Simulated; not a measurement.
**Sc2CO2 MXene monolayer in a perpendicular field**

Aim: how the Sc2CO2 MXene monolayer screens a field along its normal, and what the field does to its bands. A positive field points along +c.

Main program and level: unnamed code; plane-wave DFT, PBE-D3(BJ), built-in PAW.

## 1. Set-up

The cell holds 5 atoms: 2 O, 2 Sc and 1 C. Its edges and angles: a = 3.226 Å, b = 3.226 Å, c = 40.650 Å, α = 90.0°, β = 90.0°, γ = 120.0°. Vacuum lies along c.

## 2. Relaxing the slab

The starting cell is a guess, so the in-plane lattice and the atoms are relaxed first, with the slab cut off from its images along the normal.

Input file input.yaml:

```yaml
crystal:
  lattice:
    - [3.22608, 0.0, 0.0]
    - [-1.61304, 2.7938672346, 0.0]
    - [0.0, 0.0, 40.6496756124]
  atoms:
    - { symbol: O, position: [0.3333333333, 0.6666666667, 0.4403479174] }
    - { symbol: Sc, position: [0.6666666667, 0.3333333333, 0.4686854766] }
    - { symbol: C, position: [0.0, 0.0, 0.5] }
    - { symbol: Sc, position: [0.3333333333, 0.6666666667, 0.5313145234] }
    - { symbol: O, position: [0.6666666667, 0.3333333333, 0.5596520826] }
  periodic: [true, true, false]
kpoints:
  mp_grid: { grid: [12, 12, 1] }
hamiltonian:
  xc: pbe
  dispersion: d3bj
scf:
  occupations: { method: fermi_dirac, width: 0.05 }
  convergence: { dr2_threshold: 1.0e-09 }
relax:
  f_tol: 0.004
  max_steps: 90
  cell: {}
output:
  write_potential: true
  write_density: true
  volumetric_format: npy
```

Launch:

```bash
$ dft run input.yaml --threads 2 --pin off --max-ram 3072MiB --backend cpu --events-out ev --progress --plain --runs-dir out
```

Numbers of over 12 decimals in the logs are rounded to 6 here.

The log of the run:

```text
Warning: relax.cell: scf.convergence.dr2_threshold = 1e-9 eV is looser than the 2.2674413942e-10 eV advised for a relaxation that steers and ends on the stress (1e-10 eV for each atom of the cell: 5, times the square of relax.cell.stress_2d_tol = 0.05 N/m over 14.8 Å (the atoms' height at the walk's start and 5 Å past either face), 3.367e-2 GPa, over a crystal's default 0.05). What an SCF threshold leaves in a stress goes as its square root, and in the free energy as the threshold itself, and one threshold admits the most on a small cell: [figures from the program's tests cut] Set scf.convergence.dr2_threshold to 2.2674413942e-10 eV or tighter. [rest of the remark cut]
Engine: dft, aarch64-unknown-linux-gnu
Pseudopotentials: kind: paw
Pseudopotential: O, paw, valence charge 6, recommended cutoff 420 eV (normal), O.paw
Pseudopotential: Sc, paw, valence charge 11, recommended cutoff 420 eV (normal), Sc.paw
Pseudopotential: C, paw, valence charge 4, recommended cutoff 420 eV (normal), C.paw
Functional definition: PBE
  parameter kappa = 0.804
  parameter beta = 0.066725
  exchange = pbe_x(kappa = kappa, mu = beta*pi^2/3)
  correlation = pbe_c(beta = beta)
Crystal: 5 atoms, lattice volume = 366.385 Å³
Basis set: ecut = 420 eV, 7299 PW (Γ), exchange–correlation on 48×48×576 points (8 copies of the dense FFT grid, shifted against one another)
Bands: 24, of which v1, the nominal top of the filled ones, is band 19 counted from 1 (18 counted from 0)
Symmetry: 12 space group operations
Space group: P-3m1 (ITA 164), of the structure as read, at distance tolerance 7.2e-5 Å
k-points: 19 of 144
Non-local potential: O, projectors of the file, l = 0: 2, l = 1: 2, l = 2: 1
Non-local potential: Sc, projectors of the file, l = 0: 3, l = 1: 2, l = 2: 3, l = 3: 1
Non-local potential: C, projectors of the file, l = 0: 2, l = 1: 2, l = 2: 1
PAW form: soft (Blöchl's): semilocal exchange-correlation on the pseudo side does not see the compensation charge
PAW one-centre angular grid: O, 110 points (default); XC on 64 Gauss nodes
PAW one-centre angular grid: Sc, 590 points (default); XC on 64 Gauss nodes
PAW one-centre angular grid: C, 110 points (default); XC on 64 Gauss nodes
Initial density: superposition of atomic densities (neutral atoms: chi_scale 0, normalization atom), corrected by the library's trained network
Initial wavefunctions: pseudopotential atomic-orbital guess
Functional: x = pbe(κ = 0.804, μ = 0.219515), c = pbe(β = 0.066725)
SCF iter   1: F=—  HF=-5660.326588 eV  |F-HF|=—  |Δ(HF+E_count)|=         —  Δρ=4.56e-3  dr2=2.30e-1  ethr=1.77e-3  ⟨swp⟩=9.3  Hψ=2876  notcnv=0
preconditioner: auto → LDOS  [metal: Δε(μ)=0.033 eV  Ē_g=8.438 eV  σ=0.050 eV  W_gap=0.16  n_scr=24 (ndim 8)  ℏωp=9.1 eV  f_vac=0.807  D(μ)=5.13/eV (n_scr^D=20)  β→1.0]
SCF iter   2: F=—  HF=-5660.310464 eV  |F-HF|=—  |Δ(HF+E_count)|=   1.61e-2  Δρ=2.14e-3  dr2=4.69e-2  ethr=6.06e-4  ⟨swp⟩=2.6  Hψ=723  notcnv=0
SCF iter   3: F=—  HF=-5660.308009 eV  |F-HF|=—  |Δ(HF+E_count)|=   2.45e-3  Δρ=1.21e-3  dr2=1.32e-2  ethr=1.23e-4  ⟨swp⟩=2.2  Hψ=676  notcnv=0
SCF iter   4: F=—  HF=-5660.307369 eV  |F-HF|=—  |Δ(HF+E_count)|=   6.40e-4  Δρ=3.34e-4  dr2=4.48e-4  ethr=3.48e-5  ⟨swp⟩=2.2  Hψ=578  notcnv=0
SCF iter   5: F=—  HF=-5660.307465 eV  |F-HF|=—  |Δ(HF+E_count)|=   9.52e-5  Δρ=1.50e-4  dr2=9.58e-5  ethr=1.18e-6  ⟨swp⟩=3.6  Hψ=1064  notcnv=0
SCF iter   6: F=—  HF=-5660.307394 eV  |F-HF|=—  |Δ(HF+E_count)|=   7.03e-5  Δρ=5.29e-5  dr2=7.77e-6  ethr=2.52e-7  ⟨swp⟩=2.8  Hψ=897  notcnv=0
SCF iter   7: F=—  HF=-5660.307400 eV  |F-HF|=—  |Δ(HF+E_count)|=   5.48e-6  Δρ=1.19e-5  dr2=6.64e-7  ethr=2.04e-8  ⟨swp⟩=3.1  Hψ=1036  notcnv=0
SCF iter   8: F=—  HF=-5660.307400 eV  |F-HF|=—  |Δ(HF+E_count)|=   3.76e-7  Δρ=2.70e-6  dr2=2.85e-8  ethr=1.75e-9  ⟨swp⟩=3.2  Hψ=992  notcnv=0
SCF iter   9: F=—  HF=-5660.307400 eV  |F-HF|=—  |Δ(HF+E_count)|=   1.20e-7  Δρ=5.50e-7  dr2=1.58e-9  ethr=7.51e-11  ⟨swp⟩=3.6  Hψ=1129  notcnv=0
SCF iter  10: F=-5660.307400 eV  HF=-5660.307400 eV  |F-HF|=7.42e-10  |Δ(HF+E_count)|=   2.01e-8  Δρ=1.15e-7  dr2=3.68e-11  ethr=2.63e-12  ⟨swp⟩=11.3  Hψ=3485  notcnv=0
SCF 1 converged in 10 iterations: F = -5660.307400 eV  dr2 = 3.68e-11
  greatest PAW one-centre occupation: 0.998 electrons in one spin orbital (limit 2), on the Sc atom at site 3 (counted from 0), in its partial waves of l = 0
relax step   1: F+E_penalty+E_count = -5660.30740029 eV  Δ(F+E_penalty+E_count) = +0.000e0 eV  max|allowed force component| = 4.992e0 eV/Å  Δτ_max = 0.0000 Å  P = -0.273 N/m  Ω = 366.385 Å³  fix = [c, alpha, beta]  reactions: c -0.000 N/m  (10 SCF iters, accepted)
Crystal: 5 atoms, lattice volume = 372.756 Å³
Basis set: ecut = 420 eV, 7431 PW (Γ), exchange–correlation on 48×48×576 points (8 copies of the dense FFT grid, shifted against one another)
Initial density: handed on by an earlier stage of this run
Initial wavefunctions: those handed on with the density
SCF iter   1: F=—  HF=-5662.562935 eV  |F-HF|=—  |Δ(HF+E_count)|=         —  Δρ=2.56e-2  dr2=3.67e0  ethr=3.10e-3  ⟨swp⟩=16.5  Hψ=3457  notcnv=0
preconditioner: auto → LDOS  [metal: Δε(μ)=0.090 eV  Ē_g=9.315 eV  σ=0.050 eV  W_gap=0.41  n_scr=24 (ndim 8)  ℏωp=9.0 eV  f_vac=0.802  D(μ)=2.62/eV (n_scr^D=14)  β→1.0]
SCF iter   2: F=—  HF=-5662.061307 eV  |F-HF|=—  |Δ(HF+E_count)|=   5.02e-1  Δρ=1.49e-2  dr2=5.23e-1  ethr=3.10e-3  ⟨swp⟩=3.4  Hψ=1089  notcnv=0  defer=2
SCF iter   3: F=—  HF=-5661.969902 eV  |F-HF|=—  |Δ(HF+E_count)|=   9.14e-2  Δρ=4.93e-3  dr2=1.75e-1  ethr=1.38e-3  ⟨swp⟩=2.7  Hψ=1008  notcnv=0  defer=1
SCF iter   4: F=—  HF=-5661.954628 eV  |F-HF|=—  |Δ(HF+E_count)|=   1.53e-2  Δρ=2.34e-3  dr2=3.29e-2  ethr=4.60e-4  ⟨swp⟩=2.7  Hψ=730  notcnv=0  defer=1
SCF iter   5: F=—  HF=-5661.949369 eV  |F-HF|=—  |Δ(HF+E_count)|=   5.26e-3  Δρ=6.45e-4  dr2=1.62e-3  ethr=8.66e-5  ⟨swp⟩=2.6  Hψ=817  notcnv=0
SCF iter   6: F=—  HF=-5661.949641 eV  |F-HF|=—  |Δ(HF+E_count)|=   2.72e-4  Δρ=1.81e-4  dr2=1.93e-4  ethr=4.27e-6  ⟨swp⟩=3.2  Hψ=941  notcnv=0
SCF iter   7: F=—  HF=-5661.949641 eV  |F-HF|=—  |Δ(HF+E_count)|=   2.78e-7  Δρ=4.43e-5  dr2=7.54e-6  ethr=5.08e-7  ⟨swp⟩=3.1  Hψ=892  notcnv=0
SCF iter   8: F=—  HF=-5661.949731 eV  |F-HF|=—  |Δ(HF+E_count)|=   8.98e-5  Δρ=1.67e-5  dr2=7.96e-7  ethr=1.98e-8  ⟨swp⟩=3.0  Hψ=970  notcnv=0
SCF iter   9: F=—  HF=-5661.949729 eV  |F-HF|=—  |Δ(HF+E_count)|=   2.52e-6  Δρ=3.62e-6  dr2=3.29e-8  ethr=2.10e-9  ⟨swp⟩=3.2  Hψ=1007  notcnv=0
SCF iter  10: F=—  HF=-5661.949729 eV  |F-HF|=—  |Δ(HF+E_count)|=   1.14e-7  Δρ=7.30e-7  dr2=1.21e-9  ethr=8.67e-11  ⟨swp⟩=3.3  Hψ=1026  notcnv=0
[...]
SCF iter   6: F=—  HF=-5662.113241 eV  |F-HF|=—  |Δ(HF+E_count)|=   2.37e-6  Δρ=8.62e-5  dr2=3.69e-5  ethr=1.05e-6  ⟨swp⟩=3.2  Hψ=854  notcnv=0
SCF iter   7: F=—  HF=-5662.113269 eV  |F-HF|=—  |Δ(HF+E_count)|=   2.88e-5  Δρ=2.01e-5  dr2=1.57e-6  ethr=9.72e-8  ⟨swp⟩=2.9  Hψ=841  notcnv=0
SCF iter   8: F=—  HF=-5662.113272 eV  |F-HF|=—  |Δ(HF+E_count)|=   2.24e-6  Δρ=6.09e-6  dr2=1.02e-7  ethr=4.12e-9  ⟨swp⟩=2.9  Hψ=947  notcnv=0
SCF iter   9: F=—  HF=-5662.113272 eV  |F-HF|=—  |Δ(HF+E_count)|=   1.16e-7  Δρ=1.33e-6  dr2=4.46e-9  ethr=2.69e-10  ⟨swp⟩=3.2  Hψ=996  notcnv=0
SCF iter  10: F=-5662.113272 eV  HF=-5662.113272 eV  |F-HF|=4.08e-9  |Δ(HF+E_count)|=   3.21e-8  Δρ=2.55e-7  dr2=1.46e-10  ethr=2.63e-12  ⟨swp⟩=11.3  Hψ=3546  notcnv=0
SCF 3 converged in 10 iterations: F = -5662.113272 eV  dr2 = 1.46e-10
relax step   3: F+E_penalty+E_count = -5662.11327173 eV  Δ(F+E_penalty+E_count) = -1.635e-1 eV  max|allowed force component| = 8.695e-1 eV/Å  Δτ_max = 0.0671 Å  P = -1.880 N/m  Ω = 369.687 Å³  energy of the carried Pulay correction = -1.688e-3 eV  fix = [c, alpha, beta]  reactions: c -0.000 N/m  (10 SCF iters, accepted)
[...]
relax step   4: F+E_penalty+E_count = -5662.20564944 eV  Δ(F+E_penalty+E_count) = -9.238e-2 eV  max|allowed force component| = 1.397e-1 eV/Å  Δτ_max = 0.1091 Å  P = +0.341 N/m  Ω = 362.202 Å³  energy of the carried Pulay correction = +2.161e-3 eV  fix = [c, alpha, beta]  reactions: c +0.000 N/m  (11 SCF iters, accepted)
[...]
relax step   5: F+E_penalty+E_count = -5662.20955582 eV  Δ(F+E_penalty+E_count) = -3.906e-3 eV  max|allowed force component| = 4.496e-2 eV/Å  Δτ_max = 0.0314 Å  P = -0.004 N/m  Ω = 362.068 Å³  energy of the carried Pulay correction = +2.230e-3 eV  fix = [c, alpha, beta]  reactions: c -0.000 N/m  (10 SCF iters, accepted)
[...]
relax step   6: F+E_penalty+E_count = -5662.20912358 eV  Δ(F+E_penalty+E_count) = +4.322e-4 eV  max|allowed force component| = 2.783e-2 eV/Å  Δτ_max = 0.0080 Å  P = -0.107 N/m  Ω = 363.050 Å³  energy of the carried Pulay correction = +1.721e-3 eV  fix = [c, alpha, beta]  reactions: c -0.000 N/m  (9 SCF iters, accepted)
[...]
relax step   7: F+E_penalty+E_count = -5662.20960760 eV  Δ(F+E_penalty+E_count) = -4.840e-4 eV  max|allowed force component| = 1.355e-3 eV/Å  Δτ_max = 0.0042 Å  P = +0.015 N/m  Ω = 362.429 Å³  energy of the carried Pulay correction = +2.043e-3 eV  fix = [c, alpha, beta]  reactions: c +0.000 N/m  (8 SCF iters, accepted)
Initial wavefunctions: pseudopotential atomic-orbital guess (no wavefunctions were taken with the density)
iter 1 solved again at ethr=7.68e-8 eV; its pass at ethr=3.10e-3 eV (dr2=2.92e-5 eV) is discarded
SCF iter   1: F=—  HF=-5662.207916 eV  |F-HF|=—  |Δ(HF+E_count)|=         —  Δρ=3.02e-5  dr2=5.02e-7  ethr=7.68e-8  ⟨swp⟩=5.9  Hψ=4830  notcnv=0
preconditioner: auto → LDOS  [metal: Δε(μ)=0.058 eV  Ē_g=9.087 eV  σ=0.050 eV  W_gap=0.26  n_scr=24 (ndim 8)  ℏωp=9.1 eV  f_vac=0.802  D(μ)=3.31/eV (n_scr^D=16)  β→1.0]
SCF iter   2: F=—  HF=-5662.207893 eV  |F-HF|=—  |Δ(HF+E_count)|=   2.27e-5  Δρ=1.20e-5  dr2=3.61e-7  ethr=1.32e-9  ⟨swp⟩=3.2  Hψ=1006  notcnv=0
SCF iter   3: F=—  HF=-5662.207893 eV  |F-HF|=—  |Δ(HF+E_count)|=   4.57e-8  Δρ=2.34e-6  dr2=2.45e-8  ethr=9.49e-10  ⟨swp⟩=2.6  Hψ=781  notcnv=0
SCF iter   4: F=—  HF=-5662.207893 eV  |F-HF|=—  |Δ(HF+E_count)|=   6.80e-8  Δρ=1.15e-6  dr2=7.52e-9  ethr=6.44e-11  ⟨swp⟩=3.2  Hψ=944  notcnv=0
SCF iter   5: F=—  HF=-5662.207893 eV  |F-HF|=—  |Δ(HF+E_count)|=   1.49e-8  Δρ=7.35e-7  dr2=3.41e-9  ethr=1.98e-11  ⟨swp⟩=2.1  Hψ=635  notcnv=0
SCF iter   6: F=-5662.207893 eV  HF=-5662.207893 eV  |F-HF|=8.69e-9  |Δ(HF+E_count)|=   1.71e-8  Δρ=2.23e-7  dr2=2.94e-10  ethr=2.63e-12  ⟨swp⟩=12.3  Hψ=3844  notcnv=0
SCF 8 converged in 6 iterations: F = -5662.207893 eV  dr2 = 2.94e-10
relax step   8: F+E_penalty+E_count = -5662.20789324 eV  Δ(F+E_penalty+E_count) = +1.714e-3 eV  max|allowed force component| = 1.261e-3 eV/Å  Δτ_max = 0.0000 Å  P = -0.038 N/m  Ω = 362.429 Å³  fix = [c, alpha, beta]  reactions: c -0.000 N/m  stress off target by 3.76e-2 N/m on what of the cell is left free  SCF on the basis re-selected at this cell (its energy is not comparable with the rows above)  (6 SCF iters)
basis re-selected at this cell: Δ(F+E_penalty+E_count) = +1.714e-3 eV, ΔP = -0.053 N/m vs the last step (what re-selecting the basis moved, of the pressure what is left beyond the Pulay correction that the steps carried, after the strain that the cell walked since its last selection, with what the two solves' SCF thresholds leave and, on support functions, any second-order correction that the steps lacked; it is no m [...]
WARN: The output density's exchange-correlation potential varies sharply where the density is thin. Do not read a vacuum level from v_tot or v_xc, or from such a field of the output density. On a cell that repeats whose density bears no net charge and no dipole along the vacuum's axis use v_es (v_loc + v_h of the components); under efield.dipole_correction with no amplitude use v_es + v_field, which holds any externa [...]
SCF converged after 6 iterations
Free energy (F): -5662.207893 eV
Harris-Foulkes:  -5662.207893 eV  (|F-HF|=8.69e-9)
Internal energy: -5662.182037 eV  (E = F + TS)
E sigma→0 (E₀):  -5662.194965 eV
Entropy (-TS):   -0.025857 eV (-5.171 meV/atom)
Fermi energy:    -6.527480 eV
--- Per-component energies (eV) ---
  E_band       = -878.287107
  E_kinetic    = 960.064858
  E_local      = -118902.558762  (includes V_loc(G=0)·N_el)
  E_nonlocal   = 282.635345
  E_hartree    = 58797.600508
  E_xc         = -405.795288
  E_vxc        = -508.058935  (∫ρ·V_xc dr)
  E_paw        = -2323.283475  (= ΣΔE_a)
  E_vpaw       = -305.576379  (= ΣTr[D̂ρ^β])
  E_aug_tail   = 0.004897  (compensation charges beyond the density's cutoff)
  E_ewald      = 55930.032881
  E_disp       = -0.882999  (pairwise vdW)
  E_smearing   = -0.025857  (= −TS)
  E_closure    = 0.000000  (closes the sum)
  Σ components = -5662.207893   (vs F -5662.207893, Δ=0.00e0)
--- Forces (eV/Å), atoms counted from 1 ---
  atom   1  O      0.00000000    -0.00000000    -0.00126099
  atom   2  Sc     0.00000000     0.00000000     0.00090091
  atom   3  C     -0.00000000    -0.00000000     0.00000000
  atom   4  Sc    -0.00000000    -0.00000000    -0.00090091
  atom   5  O     -0.00000000     0.00000000     0.00126099
  max |Σ_I F_I| component: 8.33e-17 eV/Å
--- 2D stress c σ (N/m, compression-positive) ---
       -0.037629      -0.000000       0.000000
        0.000000      -0.037629       0.000000
        0.000000       0.000000      -0.000000
  P = ½ c Tr σ = -0.0376 N/m
--- Band table (eV; the first three rows and the last of 19) ---
  k-point 0: bands = [... 15 lower, -9.5703, -9.2921, -6.7900, -4.7877, -4.7877, -2.3619, -2.3619, -2.0166, ... 1 higher]
  k-point 1: bands = [... 15 lower, -9.5246, -9.2223, -6.6725, -5.2407, -4.9516, -2.3888, -2.2713, -2.1862, ... 1 higher]
  k-point 2: bands = [... 15 lower, -9.4018, -9.0507, -6.4926, -6.2095, -5.3003, -2.6645, -2.2059, -2.0630, ... 1 higher]
  k-point 18: bands = [... 15 lower, -8.8693, -8.8693, -7.6375, -7.4661, -7.4661, -2.9022, -2.0959, -2.0445, ... 1 higher]
  the weakly bound empty levels are not read free of the cell's end (no_gap_told)
--- Relaxed structure (7 steps of the walk, 7 accepted, 1 SCFs on fresh bases) ---
  F+E_penalty+E_count = -5662.20789324 eV   max|allowed force component| = 1.261e-3 eV/Å   (the final SCF, on the basis selected at the relaxed cell)
  cell:  # Å, volume = 362.4289 Å³
    - [3.208615, 0, 0]
    - [-1.604307, 2.778742, 0]
    - [0, 0, 40.6496756124]
  atoms:
    - { symbol: O, position: [0.333333, 0.666667, 0.440001] }
    - { symbol: Sc, position: [0.666667, 0.333333, 0.458684] }
    - { symbol: C, position: [0, 0, 0.5] }
    - { symbol: Sc, position: [0.333333, 0.666667, 0.541316] }
    - { symbol: O, position: [0.666667, 0.333333, 0.559999] }
```

Elapsed: 48 s, on 2 threads of Arm Neoverse V1, shared host; peak memory 0.67 GiB; 95 s of CPU time.

The steps of the relaxation:

| step | energy less that of the first step (eV) | largest force component (eV/Å) | volume (Å³) |
| --- | --- | --- | --- |
| 1 | 0.0000 | 4.9922 | 366.39 |
| 2 | -1.6423 | 1.6505 | 372.76 |
| 3 | -1.8059 | 0.8695 | 369.69 |
| 4 | -1.8982 | 0.1397 | 362.20 |
| 5 | -1.9022 | 0.0450 | 362.07 |
| 6 | -1.9017 | 0.0278 | 363.05 |
| 7 | -1.9022 | 0.0014 | 362.43 |
| 8* | -1.9005 | 0.0013 | 362.43 |

Relaxation steps marked * repeat the geometry before them on a plane-wave basis chosen anew for their cell, so energy and pressure can jump there.

The run keeps the 12 symmetry operations that it works with, so distortions that break them were not tested.

| cell as run | before | after | change |
| --- | --- | --- | --- |
| a (Å) | 3.226 | 3.209 | -0.5 % |
| b (Å) | 3.226 | 3.209 | -0.5 % |

The atoms that moved most (Å, along periodic axes as changes of fractional coordinates times the final cell, across vacuum about the mean position):

| atom | dx | dy | dz | length |
| --- | --- | --- | --- | --- |
| Sc2 | 0.000 | 0.000 | -0.407 | 0.407 |
| Sc4 | 0.000 | 0.000 | 0.407 | 0.407 |
| O5 | 0.000 | 0.000 | 0.014 | 0.014 |
| O1 | 0.000 | 0.000 | -0.014 | 0.014 |

Final coordinates:

```cif
data_structure
_symmetry_space_group_name_H-M 'P 1'
_symmetry_Int_Tables_number 1
_cell_length_a 3.2086
_cell_length_b 3.2086
_cell_length_c 40.6497
_cell_angle_alpha 90.000
_cell_angle_beta 90.000
_cell_angle_gamma 120.000
_cell_volume 362.43
loop_
_atom_site_label
_atom_site_type_symbol
_atom_site_fract_x
_atom_site_fract_y
_atom_site_fract_z
_atom_site_occupancy
O1 O 0.33333 0.66667 0.44000 1
Sc2 Sc 0.66667 0.33333 0.45868 1
C3 C 0.00000 0.00000 0.50000 1
Sc4 Sc 0.33333 0.66667 0.54132 1
O5 O 0.66667 0.33333 0.56000 1
```

This step gave:

```
energy at zero smearing : -5662.1950 eV
```

The lattice constant a goes from 3.226 to 3.209 Å.

[end of part 1 of 2]

[Logs are printed without paths, hosts, clocks, repeated set-up lines and the standing remarks that a program may print on its own settings, such as how far it seeks lower states.]

[Hosts, paths, dates, database ids (printed as entryN), source tags and the programs' standing remarks are cut or masked in the printed files.]

[Maps of the electrostatic potential energy from the program leave out the sawtooth potential of an applied field or a dipole correction, so their vacuum need not be flat; planar profiles and work functions include it.]
